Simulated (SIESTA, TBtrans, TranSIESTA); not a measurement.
# Transport through B chain with a C atom bridging one bond, part 2 of 2

Aim: the current through B chain with a C atom bridging one bond as the bias grows, with the potential solved under bias. The current runs along the third cell vector; the first and last atoms are layers of the leads.

SIESTA 5.4.2, TranSIESTA 5.4.2 and TBtrans 5.4.2; LDA, numerical atomic orbitals (SZP), PseudoDojo norm-conserving files converted to PSML; Green functions with half-infinite leads (the session's first sound run).

So far, transmission at the Fermi level: step 4 (transmission at zero bias) 0.922; step 6 (bias 0.25 V) 0.921; step 8 (bias 0.5 V) 0.922.

### 9. The open system under bias, bias 0.75 V

This step: LDA, numerical atomic orbitals (SZP), PseudoDojo norm-conserving files converted to PSML; open system by non-equilibrium Green functions (TranSIESTA 5.4.2).

The bias moves on to 0.75 V from the last converged density.

DEV.fdf

```
SystemLabel DEV
NumberOfAtoms 15
NumberOfSpecies 2
%block ChemicalSpeciesLabel
  1 5 B
  2 6 C
%endblock ChemicalSpeciesLabel
LatticeConstant 1.0 Ang
%block LatticeVectors
  9.000000 0.000000 0.000000
  0.000000 9.000000 0.000000
  0.000000 0.000000 21.900000
%endblock LatticeVectors
AtomicCoordinatesFormat Ang
%block AtomicCoordinatesAndAtomicSpecies
  4.500000 4.500000 0.775000 1
  4.500000 4.500000 2.325000 1
  4.500000 4.500000 3.875000 1
  4.500000 4.500000 5.425000 1
  4.500000 4.500000 6.975000 1
  4.500000 4.500000 8.525000 1
  4.500000 4.500000 10.075000 1
  5.553000 4.500000 10.950000 2
  4.500000 4.500000 11.825000 1
  4.500000 4.500000 13.375000 1
  4.500000 4.500000 14.925000 1
  4.500000 4.500000 16.475000 1
  4.500000 4.500000 18.025000 1
  4.500000 4.500000 19.575000 1
  4.500000 4.500000 21.125000 1
%endblock AtomicCoordinatesAndAtomicSpecies
XC.Functional LDA
XC.Authors PW92
PAO.BasisSize SZP
PAO.EnergyShift 0.01 Ry
PAO.SplitNorm 0.15
Mesh.Cutoff 250 Ry
ElectronicTemperature 300 K
Spin non-polarized
MaxSCFIterations 120
SCF.MustConverge true
SCF.DM.Tolerance 0.002
SCF.H.Tolerance 0.03 eV
TS.SCF.DM.Tolerance 0.0001
TS.SCF.H.Tolerance 3.675e-04 Ry
SCF.Mixer.Method Pulay
SCF.Mixer.Weight 0.1
SCF.Mixer.History 4
WriteMullikenPop 1
%block kgrid.MonkhorstPack
  1 0 0 0.0
  0 1 0 0.0
  0 0 7 0.0
%endblock kgrid.MonkhorstPack
%block TS.Elecs
  Left
  Right
%endblock TS.Elecs
%block TS.Elec.Left
  HS ELEC.TSHS
  chemical-potential Left
  semi-inf-direction -A3
  electrode-position 1
  bulk true
  Eta 0.0001 eV
  Out-of-core true
  tbt.Out-of-core false
%endblock TS.Elec.Left
%block TS.Elec.Right
  HS ELEC.TSHS
  chemical-potential Right
  semi-inf-direction +A3
  electrode-position end -1
  bulk true
  Eta 0.0001 eV
  Out-of-core true
  tbt.Out-of-core false
%endblock TS.Elec.Right
%block TS.ChemPots
  Left
  Right
%endblock TS.ChemPots
%block TS.ChemPot.Left
  mu V/2
  contour.eq
    begin
      C-Left
      T-Left
    end
%endblock TS.ChemPot.Left
%block TS.Contour.C-Left
  part circle
  from -30.0 eV + V/2 to -10 kT + V/2
  points 25
  method g-legendre
%endblock TS.Contour.C-Left
%block TS.Contour.T-Left
  part tail
  from prev to inf
  points 10
  method g-fermi
%endblock TS.Contour.T-Left
%block TS.ChemPot.Right
  mu -V/2
  contour.eq
    begin
      C-Right
      T-Right
    end
%endblock TS.ChemPot.Right
%block TS.Contour.C-Right
  part circle
  from -30.0 eV - V/2 to -10 kT - V/2
  points 25
  method g-legendre
%endblock TS.Contour.C-Right
%block TS.Contour.T-Right
  part tail
  from prev to inf
  points 10
  method g-fermi
%endblock TS.Contour.T-Right
TS.Elecs.Neglect.Principal true
TS.Contours.Eq.Pole 2.5 eV
%block TS.Contours.nEq
  neq
%endblock TS.Contours.nEq
%block TS.Contour.nEq.neq
  part line
  from -|V|/2 - 5 kT to |V|/2 + 5 kT
  delta 0.02 eV
  method mid-rule
%endblock TS.Contour.nEq.neq
SaveElectrostaticPotential true
DM.UseSaveDM true
SolutionMethod transiesta
TS.Voltage 0.75 eV
TS.SCF.dQ.Converge false
TS.Contours.nEq.Eta 0.005 eV
```

The run is started by

```console
OMP_NUM_THREADS=1 mpirun -n 2 siesta DEV.fdf > main.scf0.75.out
```

Elapsed: 10 s, on 2 MPI ranks of Arm Neoverse V1, shared host; peak memory 0.6 GiB.

Electrostatic, mean over the points within 1.5 Å of the atoms' projections. Table of potential energy less that at 0 V, bias 0.75 V by z:

| z (Å) | potential energy less that at 0 V, bias 0.75 V (eV) |
| --- | --- |
| 0.0 | 0.375 |
| 0.5 | 0.365 |
| 1.0 | 0.355 |
| 1.5 | 0.345 |
| 2.0 | 0.336 |
| 2.5 | 0.326 |
| 3.0 | 0.317 |
| 3.5 | 0.308 |
| 4.0 | 0.300 |
| 4.5 | 0.293 |
| 5.0 | 0.288 |
| 5.5 | 0.287 |
| 6.0 | 0.290 |
| 6.5 | 0.293 |
| 7.0 | 0.291 |
| 7.5 | 0.289 |
| 8.0 | 0.285 |
| 8.5 | 0.249 |
| 9.0 | 0.185 |
| 9.5 | 0.132 |
| 10.0 | 0.0923 |
| 10.5 | 0.0754 |
| 11.0 | 0.0461 |
| 11.5 | -2.4e-5 |
| 12.0 | -0.0584 |
| 12.5 | -0.135 |
| 13.0 | -0.218 |
| 13.5 | -0.300 |
| 14.0 | -0.335 |
| 14.5 | -0.338 |
| 15.0 | -0.335 |
| 15.5 | -0.327 |
| 16.0 | -0.317 |
| 16.5 | -0.310 |
| 17.0 | -0.307 |
| 17.5 | -0.309 |
| 18.0 | -0.313 |
| 18.5 | -0.319 |
| 19.0 | -0.327 |
| 19.5 | -0.335 |
| 20.0 | -0.343 |
| 20.5 | -0.352 |
| 21.0 | -0.361 |
| 21.5 | -0.371 |

The open region is not held to a fixed charge; it ends 0.015 electron under neutrality, which is small. Over a third of the bias falls in the electrode layers or within 2 Å of them; a longer scattering region was not tried.

### 10. Transmission and current under bias, bias 0.75 V

This step: LDA, numerical atomic orbitals (SZP), PseudoDojo norm-conserving files converted to PSML; open system by non-equilibrium Green functions (TBtrans 5.4.2).

TBT.fdf

```
TS.Voltage 0.75 eV
%block TBT.k
  1 0 0 0.0
  0 1 0 0.0
  0 0 1 0.0
%endblock TBT.k
%block TBT.Contour.line
  from -2.0125 eV to 2.0125 eV
  delta 0.025 eV
  method mid-rule
%endblock TBT.Contour.line
TBT.T.Bulk true
TBT.DOS.Gf true
TBT.T.Eig 3
TBT.Elecs.Eta 0.0001 eV
TBT.DOS.A true
TBT.Current.Orb true
%include DEV.fdf
```

The run is started by

```console
OMP_NUM_THREADS=1 mpirun -n 2 tbtrans TBT.fdf > main.tbt0.75.out
```

Elapsed: 1.5 s, on 2 MPI ranks; peak memory 0.19 GiB.

One spin; bias 0.75 V; set to 0 where a lead has no channel. Transmission against energy, zero at the mean Fermi level:

| energy (eV) | transmission |
| --- | --- |
| -2.000 | 0 |
| -1.800 | 0 |
| -1.600 | 0 |
| -1.400 | 0 |
| -1.200 | 0 |
| -1.000 | 0 |
| -0.800 | 0 |
| -0.600 | 0 |
| -0.400 | 0.646 |
| -0.200 | 0.829 |
| 0.000 | 0.932 |
| 0.200 | 1.05 |
| 0.400 | 1.20 |
| 0.600 | 1.40 |
| 0.800 | 1.58 |
| 0.925 | 1.62 |
| 1.000 | 1.61 |
| 1.200 | 1.47 |
| 1.400 | 1.28 |
| 1.600 | 1.13 |
| 1.800 | 1.01 |
| 2.000 | 0.936 |

The current is 54.3 μA for both spins, so I/V is 0.934 G0. TBtrans prints one spin, half of that.

### 11. Transmission and current under bias, bias 1 V

The self-consistent run for this step, of the same form as before, is left out; it ended after 10 cycles with 0.023 electron out of balance.

TBT.fdf: that of step 10 with these lines changed.

```diff
@@ -1,2 +1,2 @@
-TS.Voltage 0.75 eV
+TS.Voltage 1.0 eV
 %block TBT.k
```

The run is started by

```console
OMP_NUM_THREADS=1 mpirun -n 2 tbtrans TBT.fdf > main.tbt1.out
```

It took 1.5 s on 2 MPI ranks; peak memory 0.19 GiB.

One spin; bias 1 V; set to 0 where a lead has no channel. Table of transmission by energy, zero at the mean Fermi level:

| energy (eV) | transmission |
| --- | --- |
| -2.000 | 0 |
| -1.900 | 0 |
| -1.800 | 0 |
| -1.700 | 0 |
| -1.600 | 0 |
| -1.500 | 0 |
| -1.400 | 0 |
| -1.300 | 0 |
| -1.200 | 0 |
| -1.100 | 0 |
| -1.000 | 0 |
| -0.900 | 0 |
| -0.800 | 0 |
| -0.700 | 0 |
| -0.600 | 0 |
| -0.500 | 0 |
| -0.400 | 0 |
| -0.300 | 0.742 |
| -0.200 | 0.870 |
| -0.100 | 0.931 |
| 0.000 | 0.978 |
| 0.100 | 1.02 |
| 0.200 | 1.07 |
| 0.300 | 1.13 |
| 0.400 | 1.21 |
| 0.500 | 1.29 |
| 0.600 | 1.39 |
| 0.700 | 1.48 |
| 0.800 | 1.56 |
| 0.900 | 1.61 |
| 0.950 | 1.62 |
| 1.000 | 1.61 |
| 1.100 | 1.57 |
| 1.200 | 1.49 |
| 1.300 | 1.40 |
| 1.400 | 1.31 |
| 1.500 | 1.22 |
| 1.600 | 1.14 |
| 1.700 | 1.08 |
| 1.800 | 1.02 |
| 1.900 | 0.975 |
| 2.000 | 0.937 |

The current is 67.5 μA for both spins, so I/V is 0.872 G0. TBtrans prints one spin, half of that.

### 12. Transmission and current under bias, bias 1.25 V

The self-consistent run for this step, of the same form as before, is left out; it ended after 10 cycles with 0.028 electron out of balance.

TBT.fdf: that of step 11 with these lines changed.

```diff
@@ -1,2 +1,2 @@
-TS.Voltage 1.0 eV
+TS.Voltage 1.25 eV
 %block TBT.k
```

The run is started by

```console
OMP_NUM_THREADS=1 mpirun -n 2 tbtrans TBT.fdf > main.tbt1.25.out
```

Elapsed: 1.5 s, on 2 MPI ranks; peak memory 0.19 GiB.

One spin; bias 1.25 V; set to 0 where a lead has no channel. Table of transmission by energy, zero at the mean Fermi level:

energy (eV), transmission and a bar:
```
   -2.000       0.00 
   -1.900       0.00 
   -1.800       0.00 
   -1.700       0.00 
   -1.600       0.00 
   -1.500       0.00 
   -1.400       0.00 
   -1.300       0.00 
   -1.200       0.00 
   -1.100       0.00 
   -1.000       0.00 
   -0.900       0.00 
   -0.800       0.00 
   -0.700       0.00 
   -0.600       0.00 
   -0.500       0.00 
   -0.400       0.00 
   -0.300       0.00 
   -0.200       0.78 ##############
   -0.100       0.94 ##################
    0.000       1.01 ###################
    0.100       1.05 ###################
    0.200       1.09 ####################
    0.300       1.14 #####################
    0.400       1.20 ######################
    0.500       1.28 ########################
    0.600       1.36 #########################
    0.700       1.45 ###########################
    0.800       1.53 #############################
    0.900       1.59 ##############################
    1.000       1.61 ##############################
    1.100       1.59 ##############################
    1.200       1.52 ############################
    1.300       1.44 ###########################
    1.400       1.34 #########################
    1.500       1.25 #######################
    1.600       1.17 ######################
    1.700       1.10 ####################
    1.800       1.04 ###################
    1.900       0.99 ##################
    2.000       0.94 ##################
```

The current is 73.6 μA for both spins, so I/V is 0.760 G0. TBtrans prints one spin, half of that.

### 13. The open system under bias, bias 1.5 V

This step: LDA, numerical atomic orbitals (SZP), PseudoDojo norm-conserving files converted to PSML; open system by non-equilibrium Green functions (TranSIESTA 5.4.2).

The bias moves on to 1.5 V from the last converged density.

DEV.fdf: that of step 9 with these lines changed.

```diff
@@ -136,3 +136,3 @@
 SolutionMethod transiesta
-TS.Voltage 0.75 eV
+TS.Voltage 1.5 eV
 TS.SCF.dQ.Converge false
```

The run is started by

```console
OMP_NUM_THREADS=1 mpirun -n 2 siesta DEV.fdf > main.scf1.5.out
```

Run time: 9.8 s. Hardware: 2 MPI ranks; peak memory 0.58 GiB.

Electrostatic, mean over the points within 1.5 Å of the atoms' projections. Table of potential energy less that at 0 V, bias 1.5 V by z:

| z (Å) | potential energy less that at 0 V, bias 1.5 V (eV) |
| --- | --- |
| 0 | 0.749 |
| 1 | 0.709 |
| 2 | 0.667 |
| 3 | 0.625 |
| 4 | 0.584 |
| 5 | 0.552 |
| 6 | 0.541 |
| 7 | 0.523 |
| 8 | 0.506 |
| 9 | 0.313 |
| 10 | 0.174 |
| 11 | 0.150 |
| 12 | -0.120 |
| 13 | -0.512 |
| 14 | -0.742 |
| 15 | -0.717 |
| 16 | -0.663 |
| 17 | -0.634 |
| 18 | -0.638 |
| 19 | -0.659 |
| 20 | -0.689 |
| 21 | -0.724 |

The open region is not held to a fixed charge; it ends 0.033 electron under neutrality, which can shift levels. Over a third of the bias falls in the electrode layers or within 2 Å of them; a longer scattering region was not tried.

### 14. Transmission and current under bias, bias 1.5 V

This step: LDA, numerical atomic orbitals (SZP), PseudoDojo norm-conserving files converted to PSML; open system by non-equilibrium Green functions (TBtrans 5.4.2).

TBT.fdf: that of step 12 with these lines changed.

```diff
@@ -1,2 +1,2 @@
-TS.Voltage 1.25 eV
+TS.Voltage 1.5 eV
 %block TBT.k
```

The run is started by

```console
OMP_NUM_THREADS=1 mpirun -n 2 tbtrans TBT.fdf > main.tbt1.5.out
```

Elapsed: 1.5 s, on 2 MPI ranks; peak memory 0.2 GiB.

One spin; bias 1.5 V; set to 0 where a lead has no channel. Table of transmission by energy, zero at the mean Fermi level:

| energy (eV) | transmission |
| --- | --- |
| -2.000 | 0 |
| -1.900 | 0 |
| -1.800 | 0 |
| -1.700 | 0 |
| -1.600 | 0 |
| -1.500 | 0 |
| -1.400 | 0 |
| -1.300 | 0 |
| -1.200 | 0 |
| -1.100 | 0 |
| -1.000 | 0 |
| -0.900 | 0 |
| -0.800 | 0 |
| -0.700 | 0 |
| -0.600 | 0 |
| -0.500 | 0 |
| -0.400 | 0 |
| -0.300 | 0 |
| -0.200 | 0 |
| -0.100 | 0.760 |
| 0.000 | 1.01 |
| 0.100 | 1.07 |
| 0.200 | 1.11 |
| 0.300 | 1.15 |
| 0.400 | 1.20 |
| 0.500 | 1.26 |
| 0.600 | 1.34 |
| 0.700 | 1.42 |
| 0.800 | 1.50 |
| 0.900 | 1.57 |
| 1.000 | 1.61 |
| 1.050 | 1.61 |
| 1.100 | 1.60 |
| 1.200 | 1.55 |
| 1.300 | 1.48 |
| 1.400 | 1.38 |
| 1.500 | 1.29 |
| 1.600 | 1.20 |
| 1.700 | 1.12 |
| 1.800 | 1.06 |
| 1.900 | 1.00 |
| 2.000 | 0.955 |

The current is 79.0 μA for both spins, so I/V is 0.680 G0. TBtrans prints one spin, half of that.

### 15. The series together

The series side by side:

| bias (V) | current (A, both spins) |
| --- | --- |
| 0.25 | 1.79e-5 |
| 0.5 | 3.60e-5 |
| 0.75 | 5.43e-5 |
| 1 | 6.75e-5 |
| 1.25 | 7.36e-5 |
| 1.5 | 7.90e-5 |

The runs together. Transmission against energy, zero at the mean Fermi level:

| energy (eV) | 0.25 | 0.5 | 0.75 | 1 | 1.25 | 1.5 |
| --- | --- | --- | --- | --- | --- | --- |
| -2.000 | 0 | 0 | 0 | 0 | 0 | 0 |
| -1.800 | 0 | 0 | 0 | 0 | 0 | 0 |
| -1.600 | 0 | 0 | 0 | 0 | 0 | 0 |
| -1.400 | 0 | 0 | 0 | 0 | 0 | 0 |
| -1.200 | 0 | 0 | 0 | 0 | 0 | 0 |
| -1.000 | 0 | 0 | 0 | 0 | 0 | 0 |
| -0.800 | 0 | 0 | 0 | 0 | 0 | 0 |
| -0.600 | 0.561 | 0.358 | 0 | 0 | 0 | 0 |
| -0.400 | 0.721 | 0.702 | 0.646 | 0 | 0 | 0 |
| -0.200 | 0.822 | 0.822 | 0.829 | 0.870 | 0.779 | 0 |
| 0.000 | 0.921 | 0.922 | 0.932 | 0.978 | 1.01 | 1.01 |
| 0.200 | 1.05 | 1.04 | 1.05 | 1.07 | 1.09 | 1.11 |
| 0.400 | 1.22 | 1.21 | 1.20 | 1.21 | 1.20 | 1.20 |
| 0.600 | 1.44 | 1.42 | 1.40 | 1.39 | 1.36 | 1.34 |
| 0.800 | 1.60 | 1.60 | 1.58 | 1.56 | 1.53 | 1.50 |
| 0.875 | 1.62 | 1.62 | 1.61 | 1.60 | 1.58 | 1.56 |
| 0.900 | 1.62 | 1.62 | 1.62 | 1.61 | 1.59 | 1.57 |
| 0.925 | 1.62 | 1.62 | 1.62 | 1.61 | 1.60 | 1.58 |
| 0.950 | 1.61 | 1.61 | 1.62 | 1.62 | 1.61 | 1.59 |
| 1.000 | 1.59 | 1.60 | 1.61 | 1.61 | 1.61 | 1.61 |
| 1.200 | 1.43 | 1.44 | 1.47 | 1.49 | 1.52 | 1.55 |
| 1.400 | 1.25 | 1.26 | 1.28 | 1.31 | 1.34 | 1.38 |
| 1.600 | 1.10 | 1.11 | 1.13 | 1.14 | 1.17 | 1.20 |
| 1.800 | 0.999 | 1.01 | 1.01 | 1.02 | 1.04 | 1.06 |
| 2.000 | 0.928 | 0.931 | 0.936 | 0.937 | 0.944 | 0.955 |

### 16. The I-V curve

This step: LDA, numerical atomic orbitals (SZP), PseudoDojo norm-conserving files converted to PSML; open system by non-equilibrium Green functions (SIESTA post-processed).

The currents of all voltages are gathered, beside the estimate that a fixed zero-bias T(E) would give.

Current through one cell, both spins against bias:

| bias (V) | self-consistent (μA) | from the zero-bias transmission (μA) |
| --- | --- | --- |
| 0.000 | 0 | 0 |
| 0.250 | 17.9 | 17.9 |
| 0.500 | 36.0 | 36.0 |
| 0.750 | 54.3 | 54.6 |
| 1.000 | 67.5 | 73.7 |
| 1.250 | 73.6 | 93.3 |
| 1.500 | 79.0 | 113 |

### 17. The junction at zero bias

This step: LDA, numerical atomic orbitals (SZP), PseudoDojo norm-conserving files converted to PSML; open system by non-equilibrium Green functions (TranSIESTA 5.4.2).

Changed here: maxiter 12.

DEV.fdf: that of step 13 with these lines changed.

```diff
@@ -39,3 +39,3 @@
 Spin non-polarized
-MaxSCFIterations 120
+MaxSCFIterations 12
 SCF.MustConverge true
@@ -44,6 +44,6 @@
 TS.SCF.DM.Tolerance 0.0001
-TS.SCF.H.Tolerance 3.675e-04 Ry
+TS.SCF.H.Tolerance 2.205e-04 Ry
 SCF.Mixer.Method Pulay
 SCF.Mixer.Weight 0.1
-SCF.Mixer.History 4
+SCF.Mixer.History 10
 WriteMullikenPop 1
@@ -136,3 +136,3 @@
 SolutionMethod transiesta
-TS.Voltage 1.5 eV
+TS.Voltage 0 eV
 TS.SCF.dQ.Converge false
```

The run is started by

```console
OMP_NUM_THREADS=1 mpirun -n 2 siesta DEV.fdf > main.v0.scf0.out
```

Run time: 8.4 s. Hardware: 2 MPI ranks; peak memory 0.51 GiB.

The run stopped without converging, so none of its numbers is a property of the system.

The fault put into the input: too few SCF iterations (maxiter = 12).

The cap ended the cycle before it had settled; a higher cap mends it.

### 18. Results

| Property | Result |
| --- | --- |
| conductance, first run | 0.923 G₀ |
| current at 1.5 V, first run | 79.0 μA |

What this shows: The junction conducts 0.923 G0 at zero bias and carries 79.0 μA at 1.5 V. The junction passes 46 % of what the lead's channels allow. At 1.5 V the self-consistent current is 0.70 times what the zero-bias transmission gives. The geometry stands as built, unrelaxed; at zero bias the first case bears forces up to 6.3 eV/Å on atoms away from the electrode layers. The leads are evenly spaced chains of single atoms, an idealisation: real ones can dimerise or buckle, and some carry moments. Of the session's 18 records, 3 are not shown: repeated electrode runs and relaxations, cycles of the same form as earlier ones, some side tests of settings, or summaries that rest on unsound runs.

[Logs are printed without paths, hosts, clocks, repeated set-up lines and the standing remarks that a program may print on its own settings, such as how far it seeks lower states.]

[Hosts, paths, dates, database ids (printed as entryN), source tags and the programs' standing remarks are cut or masked in the printed files.]
